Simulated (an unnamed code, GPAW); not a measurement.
**KTlSO (model structure): optical spectrum from first principles**

Aim: the dielectric function of KTlSO (model structure), and the optical constants that follow from it. The structure is a model built here, which may or may not match a known phase. It was built so: 1 of the 2 O atoms of the cell replaced by S in the R-3m structure of KTlO2. The cell is first relaxed with the unnamed code.

Program: GPAW 26.7.0. Level of theory: DFT, revPBE, plane-wave PAW (GPAW data sets), scalar-relativistic, RPA, optical limit. Results are calculated unless marked as measured.

## 1. The starting structure

The structure is trigonal, space group R3m (No. 160). The conventional cell has a = 3.706 Å, b = 3.706 Å, c = 19.645 Å, α = 90.00°, β = 90.00°, γ = 120.00°. Nearest to Tl lie 3 S at 2.50 Å and 3 O at 2.50 Å. Nearest to K lie 3 O at 2.92 Å and 3 S at 2.92 Å. Nearest to S lie 3 Tl at 2.50 Å and 3 K at 2.92 Å. O has 3 Tl at 2.50 Å and 3 K at 2.92 Å nearest. 1 of the 2 O atoms of the cell replaced by S in the R-3m structure of KTlO2. Farther neighbours and most contacts between anions are not listed.

## 2. Relaxation

Spectra hang on bond lengths, so the cell is first brought to its minimum.

This step: DFT, revPBE, plane-wave PAW, default files, scalar-relativistic, relaxation (unnamed code).

input.yaml reads:

```yaml
crystal:
  lattice:
    - [1.8530316297, 1.0698483102, 6.5484663]
    - [-1.8530316297, 1.0698483102, 6.5484663]
    - [0.0, -2.1396966204, 6.5484663]
  atoms:
    - { symbol: Tl, position: [0.0, 0.0, 0.0] }
    - { symbol: K, position: [0.5, 0.5, 0.5] }
    - { symbol: S, position: [0.26791574, 0.26791574, 0.26791574] }
    - { symbol: O, position: [0.73208426, 0.73208426, 0.73208426] }
kpoints:
  mp_grid: { grid: [7, 7, 7] }
scf:
  occupations: { method: fermi_dirac, width: 0.05 }
hamiltonian:
  xc: revpbe
output:
  forces: true
  stress: true
relax:
  f_tol: 0.02
  max_steps: 50
  cell: {}
```

Launch:

```bash
dft run input.yaml --threads 1 --pin off --max-ram 4096MiB --backend cpu --events-out ev --progress --plain --runs-dir out
```

Numbers of over 12 decimals in the logs are rounded to 6 here.

What it wrote:

```text
basis.fft_grid_basis auto: the FFT boxes are laid along the combinations [[1, 0, -1], [0, 1, -1], [0, 0, 1]] of the cell's own vectors, 3.706, 3.706 and 6.889 Å long. The dense box has 25×25×48 points. Along the cell's own vectors, as sized, it would have 48×48×48, 3.69 times as many. Of the 6 symmetry operations that the crystal satisfies within crystal.symmetry.tolerance (time reversal apart; of a slab, those that  [...]
Engine: dft, x86_64-unknown-linux-gnu
Pseudopotentials: kind: paw
Pseudopotential: Tl, paw, valence charge 13, recommended cutoff 420 eV (normal), Tl.paw
Pseudopotential: K, paw, valence charge 9, recommended cutoff 420 eV (normal), K.paw
Pseudopotential: S, paw, valence charge 6, recommended cutoff 420 eV (normal), S.paw
Pseudopotential: O, paw, valence charge 6, recommended cutoff 420 eV (normal), O.paw
Functional definition: revPBE
  parameter kappa = 1.245
  parameter beta = 0.066725
  exchange = pbe_x(kappa = kappa, mu = beta*pi^2/3)
  correlation = pbe_c(beta = beta)
Crystal: 4 atoms, lattice volume = 77.893 Å³
Basis set: ecut = 420 eV, 1533 PW (Γ), FFT grids on a1−a3, a2−a3, a3, exchange–correlation on 50×50×96 points (8 copies of the dense FFT grid, shifted against one another)
Bands: 21, of which v1, the nominal top of the filled ones, is band 17 counted from 1 (16 counted from 0)
Symmetry: 6 space group operations
Space group: R3m (ITA 160), of the structure as read, at distance tolerance 4.3e-5 Å
k-points: 44 of 343 (time reversal used)
Non-local potential: Tl, projectors of the file, l = 0: 2, l = 1: 2, l = 2: 2, l = 3: 1
Non-local potential: K, projectors of the file, l = 0: 3, l = 1: 2, l = 2: 2
Non-local potential: S, projectors of the file, l = 0: 2, l = 1: 2, l = 2: 2
Non-local potential: O, projectors of the file, l = 0: 2, l = 1: 2, l = 2: 1
PAW form: soft (Blöchl's): semilocal exchange-correlation on the pseudo side does not see the compensation charge
PAW frozen core: Tl, regenerated for the run's functional, and the local potential with it (the file was generated under x = pbe(κ = 0.804, μ = 0.219515), c = pbe(β = 0.066725))
PAW frozen core: K, regenerated for the run's functional, and the local potential with it (the file was generated under x = pbe(κ = 0.804, μ = 0.219515), c = pbe(β = 0.066725))
PAW frozen core: S, regenerated for the run's functional, and the local potential with it (the file was generated under x = pbe(κ = 0.804, μ = 0.219515), c = pbe(β = 0.066725))
PAW frozen core: O, regenerated for the run's functional, and the local potential with it (the file was generated under x = pbe(κ = 0.804, μ = 0.219515), c = pbe(β = 0.066725))
PAW one-centre angular grid: Tl, 590 points (default); XC on 64 Gauss nodes
PAW one-centre angular grid: K, 110 points (default); XC on 64 Gauss nodes
PAW one-centre angular grid: S, 110 points (default); XC on 64 Gauss nodes
PAW one-centre angular grid: O, 110 points (default); XC on 64 Gauss nodes
Initial density: superposition of atomic densities (neutral atoms: chi_scale 0, normalization atom), corrected by the library's trained network
Initial wavefunctions: pseudopotential atomic-orbital guess
Functional: x = revpbe(κ = 1.245, μ = 0.219515), c = pbe(β = 0.066725)
SCF iter   1: F=—  HF=-14468.462157 eV  |F-HF|=—  |Δ(HF+E_count)|=         —  Δρ=4.36e-3  dr2=1.42e-2  ethr=1.77e-3  ⟨swp⟩=6.5  Hψ=5206  notcnv=0
preconditioner: auto → Resta (q_TF=auto, 2.376 Å⁻¹)  ε∞=4.2  [insulator: Δε(μ)=1.242 eV  Ē_g=13.238 eV  σ=0.050 eV  W_gap=1.00  n_scr=22 (ndim 8)  ℏωp=23.8 eV  f_vac=0.035  D(μ)=0.00/eV (n_scr^D=0)  ε∞_Penn≈4.2]
SCF iter   2: F=—  HF=-14468.458917 eV  |F-HF|=—  |Δ(HF+E_count)|=   3.24e-3  Δρ=2.43e-3  dr2=3.83e-3  ethr=4.18e-5  ⟨swp⟩=2.0  Hψ=1422  notcnv=0
SCF iter   3: F=—  HF=-14468.458835 eV  |F-HF|=—  |Δ(HF+E_count)|=   8.28e-5  Δρ=1.65e-3  dr2=2.25e-3  ethr=1.13e-5  ⟨swp⟩=2.0  Hψ=1156  notcnv=0
SCF iter   4: F=—  HF=-14468.458589 eV  |F-HF|=—  |Δ(HF+E_count)|=   2.45e-4  Δρ=3.08e-4  dr2=8.13e-5  ethr=6.63e-6  ⟨swp⟩=2.0  Hψ=1111  notcnv=0
SCF iter   5: F=—  HF=-14468.458662 eV  |F-HF|=—  |Δ(HF+E_count)|=   7.25e-5  Δρ=8.75e-5  dr2=8.35e-6  ethr=2.39e-7  ⟨swp⟩=2.0  Hψ=1559  notcnv=0
SCF iter   6: F=—  HF=-14468.458679 eV  |F-HF|=—  |Δ(HF+E_count)|=   1.69e-5  Δρ=2.04e-5  dr2=5.87e-7  ethr=2.46e-8  ⟨swp⟩=2.0  Hψ=1628  notcnv=0
SCF iter   7: F=-14468.458680 eV  HF=-14468.458680 eV  |F-HF|=6.72e-8  |Δ(HF+E_count)|=   1.59e-6  Δρ=6.24e-6  dr2=4.16e-8  ethr=2.94e-10  ⟨swp⟩=5.0  Hψ=3544  notcnv=0
SCF 1 converged in 7 iterations: F = -14468.458680 eV  dr2 = 4.16e-8
  greatest PAW one-centre occupation: 0.988 electrons in one spin orbital (limit 2), on the K atom at site 1 (counted from 0), in its partial waves of l = 0
relax step   1: F+E_penalty+E_count = -14468.45868041 eV  Δ(F+E_penalty+E_count) = +0.000e0 eV  max|allowed force component| = 3.081e0 eV/Å  Δτ_max = 0.0000 Å  P = +10.328 GPa  Ω = 77.893 Å³  (7 SCF iters, dr2 threshold 1.00e-7 eV, accepted)
Crystal: 4 atoms, lattice volume = 82.580 Å³
Basis set: ecut = 420 eV, 1649 PW (Γ), FFT grids on a1−a3, a2−a3, a3, exchange–correlation on 50×50×96 points (8 copies of the dense FFT grid, shifted against one another)
Initial density: handed on by an earlier stage of this run
Initial wavefunctions: those handed on with the density
iter 1 solved again at ethr=1.42e-3 eV; its pass at ethr=3.10e-3 eV (dr2=4.83e-1 eV) is discarded
SCF iter   1: F=—  HF=-14469.236385 eV  |F-HF|=—  |Δ(HF+E_count)|=         —  Δρ=2.19e-2  dr2=4.83e-1  ethr=1.42e-3  ⟨swp⟩=1.0  Hψ=6083  notcnv=0
preconditioner: auto → Resta (q_TF=auto, 2.353 Å⁻¹)  ε∞=4.1  [insulator: Δε(μ)=0.207 eV  Ē_g=13.094 eV  σ=0.050 eV  W_gap=0.56  n_scr=22 (ndim 8)  ℏωp=23.1 eV  f_vac=0.044  D(μ)=0.10/eV (n_scr^D=0)  ε∞_Penn≈4.1]
SCF iter   2: F=—  HF=-14469.118228 eV  |F-HF|=—  |Δ(HF+E_count)|=   1.18e-1  Δρ=9.31e-3  dr2=5.68e-2  ethr=1.42e-3  ⟨swp⟩=2.1  Hψ=1534  notcnv=0
SCF iter   3: F=—  HF=-14469.109688 eV  |F-HF|=—  |Δ(HF+E_count)|=   8.54e-3  Δρ=6.21e-3  dr2=3.12e-2  ethr=1.67e-4  ⟨swp⟩=2.0  Hψ=2029  notcnv=0
SCF iter   4: F=—  HF=-14469.105836 eV  |F-HF|=—  |Δ(HF+E_count)|=   3.85e-3  Δρ=1.60e-3  dr2=2.27e-3  ethr=9.17e-5  ⟨swp⟩=2.0  Hψ=1317  notcnv=0
SCF iter   5: F=—  HF=-14469.106433 eV  |F-HF|=—  |Δ(HF+E_count)|=   5.97e-4  Δρ=3.55e-4  dr2=1.46e-4  ethr=6.68e-6  ⟨swp⟩=2.1  Hψ=1281  notcnv=0
SCF iter   6: F=—  HF=-14469.106476 eV  |F-HF|=—  |Δ(HF+E_count)|=   4.27e-5  Δρ=1.29e-4  dr2=1.53e-5  ethr=4.29e-7  ⟨swp⟩=2.0  Hψ=1388  notcnv=0
SCF iter   7: F=—  HF=-14469.106503 eV  |F-HF|=—  |Δ(HF+E_count)|=   2.71e-5  Δρ=3.17e-5  dr2=1.02e-6  ethr=4.51e-8  ⟨swp⟩=2.0  Hψ=1584  notcnv=0
SCF iter   8: F=-14469.106504 eV  HF=-14469.106504 eV  |F-HF|=1.66e-7  |Δ(HF+E_count)|=   1.20e-6  Δρ=9.41e-6  dr2=1.11e-7  ethr=1.18e-9  ⟨swp⟩=4.0  Hψ=3258  notcnv=0
SCF 2 converged in 8 iterations: F = -14469.106504 eV  dr2 = 1.11e-7
relax step   2: F+E_penalty+E_count = -14469.10650422 eV  Δ(F+E_penalty+E_count) = -6.478e-1 eV  max|allowed force component| = 3.142e-1 eV/Å  Δτ_max = 0.1938 Å  P = +2.963 GPa  Ω = 82.580 Å³  energy of the carried Pulay correction = -4.766e-3 eV  (8 SCF iters, dr2 threshold 4.00e-7 eV, accepted)
Crystal: 4 atoms, lattice volume = 86.356 Å³
Basis set: ecut = 420 eV, 1685 PW (Γ), FFT grids on a1−a3, a2−a3, a3, exchange–correlation on 50×50×96 points (8 copies of the dense FFT grid, shifted against one another)
iter 1 solved again at ethr=3.99e-4 eV; its pass at ethr=3.10e-3 eV (dr2=1.36e-1 eV) is discarded
SCF iter   1: F=—  HF=-14469.182085 eV  |F-HF|=—  |Δ(HF+E_count)|=         —  Δρ=7.10e-3  dr2=1.35e-1  ethr=3.99e-4  ⟨swp⟩=1.0  Hψ=5691  notcnv=0
preconditioner: auto → Resta (q_TF=auto, 2.336 Å⁻¹)  ε∞=4.1  [insulator: Δε(μ)=0.191 eV  Ē_g=12.893 eV  σ=0.050 eV  W_gap=0.72  n_scr=22 (ndim 8)  ℏωp=22.6 eV  f_vac=0.050  D(μ)=0.15/eV (n_scr^D=0)  ε∞_Penn≈4.1]
SCF iter   2: F=—  HF=-14469.163120 eV  |F-HF|=—  |Δ(HF+E_count)|=   1.90e-2  Δρ=5.98e-3  dr2=3.20e-2  ethr=3.97e-4  ⟨swp⟩=2.2  Hψ=1267  notcnv=0
SCF iter   3: F=—  HF=-14469.158241 eV  |F-HF|=—  |Δ(HF+E_count)|=   4.88e-3  Δρ=1.84e-3  dr2=7.38e-3  ethr=9.42e-5  ⟨swp⟩=2.0  Hψ=1568  notcnv=0
SCF iter   4: F=—  HF=-14469.157166 eV  |F-HF|=—  |Δ(HF+E_count)|=   1.08e-3  Δρ=7.29e-4  dr2=1.47e-3  ethr=2.17e-5  ⟨swp⟩=1.0  Hψ=965  notcnv=0
SCF iter   5: F=—  HF=-14469.156956 eV  |F-HF|=—  |Δ(HF+E_count)|=   2.10e-4  Δρ=1.81e-4  dr2=7.40e-5  ethr=4.33e-6  ⟨swp⟩=2.7  Hψ=1445  notcnv=0
SCF iter   6: F=—  HF=-14469.156981 eV  |F-HF|=—  |Δ(HF+E_count)|=   2.47e-5  Δρ=5.35e-5  dr2=3.77e-6  ethr=2.18e-7  ⟨swp⟩=2.0  Hψ=1584  notcnv=0
SCF iter   7: F=-14469.156986 eV  HF=-14469.156986 eV  |F-HF|=2.50e-7  |Δ(HF+E_count)|=   5.15e-6  Δρ=1.04e-5  dr2=1.26e-7  ethr=1.18e-9  ⟨swp⟩=3.0  Hψ=4197  notcnv=0
SCF 3 converged in 7 iterations: F = -14469.156986 eV  dr2 = 1.26e-7
relax step   3: F+E_penalty+E_count = -14469.15698603 eV  Δ(F+E_penalty+E_count) = -5.048e-2 eV  max|allowed force component| = 2.443e-1 eV/Å  Δτ_max = 0.0595 Å  P = +0.548 GPa  Ω = 86.356 Å³  energy of the carried Pulay correction = -8.408e-3 eV  (7 SCF iters, dr2 threshold 4.00e-7 eV, accepted)
[...]
relax step   4: F+E_penalty+E_count = -14469.16512756 eV  Δ(F+E_penalty+E_count) = -8.142e-3 eV  max|allowed force component| = 6.925e-2 eV/Å  Δτ_max = 0.0258 Å  P = -0.156 GPa  Ω = 87.434 Å³  energy of the carried Pulay correction = -9.417e-3 eV  (7 SCF iters, dr2 threshold 4.00e-7 eV, accepted)
[...]
relax step   5: F+E_penalty+E_count = -14469.16662467 eV  Δ(F+E_penalty+E_count) = -1.497e-3 eV  max|allowed force component| = 4.014e-2 eV/Å  Δτ_max = 0.0206 Å  P = -0.044 GPa  Ω = 87.187 Å³  energy of the carried Pulay correction = -9.188e-3 eV  (6 SCF iters, dr2 threshold 3.00e-7 eV, accepted)
[...]
relax step   6: F+E_penalty+E_count = -14469.16671037 eV  Δ(F+E_penalty+E_count) = -8.570e-5 eV  max|allowed force component| = 7.284e-3 eV/Å  Δτ_max = 0.0061 Å  P = +0.007 GPa  Ω = 87.228 Å³  energy of the carried Pulay correction = -9.226e-3 eV  (5 SCF iters, dr2 threshold 1.01e-7 eV, accepted)
[...]
relax step   7: F+E_penalty+E_count = -14469.18294825 eV  Δ(F+E_penalty+E_count) = -1.624e-2 eV  max|allowed force component| = 6.839e-3 eV/Å  Δτ_max = 0.0000 Å  P = +0.263 GPa  Ω = 87.228 Å³  stress off target by 3.27e-1 GPa  SCF on the basis re-selected at this cell (its energy is not comparable with the rows above)  (8 SCF iters)
[...]
relax step   8: F+E_penalty+E_count = -14469.18287429 eV  Δ(F+E_penalty+E_count) = +7.396e-5 eV  max|allowed force component| = 6.942e-3 eV/Å  Δτ_max = 0.0037 Å  P = -0.009 GPa  Ω = 87.785 Å³  energy of the carried Pulay correction = -5.274e-4 eV  (6 SCF iters, dr2 threshold 2.67e-7 eV, accepted)
iter 1 solved again at ethr=4.61e-8 eV; its pass at ethr=3.10e-3 eV (dr2=1.57e-5 eV) is discarded
SCF iter   1: F=—  HF=-14469.183355 eV  |F-HF|=—  |Δ(HF+E_count)|=         —  Δρ=5.19e-5  dr2=1.78e-7  ethr=4.61e-8  ⟨swp⟩=3.2  Hψ=7352  notcnv=0
preconditioner: auto → Resta (q_TF=auto, 2.329 Å⁻¹)  ε∞=4.1  [insulator: Δε(μ)=0.273 eV  Ē_g=12.794 eV  σ=0.050 eV  W_gap=0.77  n_scr=22 (ndim 8)  ℏωp=22.4 eV  f_vac=0.052  D(μ)=0.05/eV (n_scr^D=0)  ε∞_Penn≈4.1]
SCF iter   2: F=—  HF=-14469.183386 eV  |F-HF|=—  |Δ(HF+E_count)|=   3.12e-5  Δρ=2.69e-5  dr2=1.34e-7  ethr=5.24e-10  ⟨swp⟩=2.0  Hψ=1636  notcnv=0
SCF iter   3: F=—  HF=-14469.183401 eV  |F-HF|=—  |Δ(HF+E_count)|=   1.52e-5  Δρ=1.50e-5  dr2=4.61e-8  ethr=3.95e-10  ⟨swp⟩=2.0  Hψ=1164  notcnv=0
SCF iter   4: F=—  HF=-14469.183407 eV  |F-HF|=—  |Δ(HF+E_count)|=   5.53e-6  Δρ=1.33e-6  dr2=1.63e-9  ethr=1.36e-10  ⟨swp⟩=2.0  Hψ=1616  notcnv=0
SCF iter   5: F=—  HF=-14469.183407 eV  |F-HF|=—  |Δ(HF+E_count)|=   2.00e-8  Δρ=5.41e-7  dr2=2.68e-10  ethr=4.80e-12  ⟨swp⟩=2.0  Hψ=1596  notcnv=0
SCF iter   6: F=-14469.183407 eV  HF=-14469.183407 eV  |F-HF|=4.00e-11  |Δ(HF+E_count)|=   2.30e-9  Δρ=1.25e-7  dr2=1.21e-11  ethr=1.00e-12  ⟨swp⟩=3.0  Hψ=3800  notcnv=0
SCF 9 converged in 6 iterations: F = -14469.183407 eV  dr2 = 1.21e-11
relax step   9: F+E_penalty+E_count = -14469.18340696 eV  Δ(F+E_penalty+E_count) = -5.327e-4 eV  max|allowed force component| = 7.039e-3 eV/Å  Δτ_max = 0.0000 Å  P = -0.006 GPa  Ω = 87.785 Å³  stress off target by 1.66e-2 GPa  SCF on the basis re-selected at this cell (its energy is not comparable with the rows above)  (6 SCF iters)
basis re-selected at this cell: Δ(F+E_penalty+E_count) = -5.327e-4 eV, ΔP = +0.003 GPa vs the last step (what re-selecting the basis moved, of the pressure what is left beyond the Pulay correction that the steps carried, after the strain that the cell walked since its last selection, with what the two solves' SCF thresholds leave and, on support functions, any second-order correction that the steps lacked; it is no m [...]
SCF converged after 6 iterations
Free energy (F): -14469.183407 eV
Harris-Foulkes:  -14469.183407 eV  (|F-HF|=4.00e-11)
Internal energy: -14469.182834 eV  (E = F + TS)
E sigma→0 (E₀):  -14469.183120 eV
Entropy (-TS):   -0.000573 eV (-0.143 meV/atom)
Fermi energy:    6.292473 eV
--- Per-component energies (eV) ---
  E_band       = -110.425520
  E_kinetic    = 872.010340
  E_local      = -2180.640051  (includes V_loc(G=0)·N_el)
  E_nonlocal   = 406.051135
  E_hartree    = 814.480838
  E_xc         = -534.584326
  E_vxc        = -484.615718  (∫ρ·V_xc dr)
  E_paw        = -11727.799287  (= ΣΔE_a)
  E_vpaw       = -352.195329  (= ΣTr[D̂ρ^β])
  E_aug_tail   = 0.002341  (compensation charges beyond the density's cutoff)
  E_ewald      = -2118.694622
  E_core_change = -0.009203  (= ΣΔE_core)
  E_smearing   = -0.000573  (= −TS)
  E_closure    = 0.000000  (closes the sum)
  Σ components = -14469.183407   (vs F -14469.183407, Δ=0.00e0)
--- Forces (eV/Å), atoms counted from 1 ---
  atom   1  Tl     0.00000000     0.00000000    -0.00703854
  atom   2  K     -0.00000000    -0.00000000     0.00373632
  atom   3  S      0.00000000     0.00000000     0.00151526
  atom   4  O     -0.00000000    -0.00000000     0.00178747
  max |Σ_I F_I| component: 5.11e-7 eV/Å
--- Stress (GPa, compression-positive) ---
       -0.016562       0.000000      -0.000000
        0.000000      -0.016562       0.000000
       -0.000000       0.000000       0.013991
  P = ⅓ Tr σ = -0.0064 GPa (-0.064 kbar)
--- Relaxed structure (7 steps of the walk, 7 accepted, 2 SCFs on fresh bases) ---
  F+E_penalty+E_count = -14469.18340696 eV   max|allowed force component| = 7.039e-3 eV/Å   (the final SCF, on the basis selected at the relaxed cell)
  cell:  # Å, volume = 87.7852 Å³
    - [1.915669, 1.106012, 6.905417]
    - [-1.915669, 1.106012, 6.905417]
    - [-2.14016253416976e-17, -2.212024, 6.905417]
  atoms:
    - { symbol: Tl, position: [0.00982012, 0.00982012, 0.00982012] }
    - { symbol: K, position: [0.485554, 0.485554, 0.485554] }
    - { symbol: S, position: [0.269446, 0.269446, 0.269446] }
    - { symbol: O, position: [0.735180, 0.735180, 0.735180] }
```

Run time: 51 s. Hardware: 1 thread of Intel Xeon Platinum 8375C at 2.90GHz (Ice Lake), shared host; peak memory 0.49 GiB.

Step by step:

```csv
step,energy less that of the first step (eV),largest force component (eV/Å),pressure (GPa),volume (Å³)
1,0.0000,3.0809,10.33,77.89
2,-0.6478,0.3142,2.96,82.58
3,-0.6983,0.2443,0.55,86.36
4,-0.7064,0.0693,-0.16,87.43
5,-0.7079,0.0401,-0.04,87.19
6,-0.7080,0.0073,0.01,87.23
7*,-0.7243,0.0068,0.26,87.23
8,-0.7242,0.0069,-0.01,87.79
9*,-0.7247,0.0070,-0.01,87.79
```

Relaxation steps marked * repeat the geometry before them on a plane-wave basis chosen anew for their cell, so energy and pressure can jump there.

Forces are held to the 6 operations that the run works with; a distortion that breaks them can't arise in this run.

```csv
"conventional cell, symmetrised",before,after,change
a (Å),3.706,3.831,+3.4 %
b (Å),3.706,3.831,+3.4 %
c (Å),19.645,20.716,+5.5 %
volume (Å³/atom),19.47,21.95,+12.7 %
```

The atoms that moved most (Å, as changes of fractional coordinates times the final cell):

```csv
atom,dx,dy,dz,length
K2,0.000,0.000,-0.299,0.299
Tl1,0.000,0.000,0.203,0.203
O4,0.000,0.000,0.064,0.064
S3,0.000,0.000,0.032,0.032
```

The relaxed structure:

```
Tl K S O
1.0
     1.91567    1.10601    6.90542
    -1.91567    1.10601    6.90542
     0.00000   -2.21202    6.90542
Tl K S O
1 1 1 1
Direct
  0.00982 0.00982 0.00982
  0.48555 0.48555 0.48555
  0.26945 0.26945 0.26945
  0.73518 0.73518 0.73518
```

The relaxation ends with a largest force component of 0.0070 eV/Å and a pressure of -0.01 GPa.

[end of part 1 of 3]

[Machine, clock and banner lines and Python warnings are left out of the logs.]

[Logs are printed without paths, hosts, clocks, repeated set-up lines and the standing remarks that a program may print on its own settings, such as how far it seeks lower states.]

[Hosts, paths, dates, database ids (printed as entryN), source tags and the programs' standing remarks are cut or masked in the printed files.]
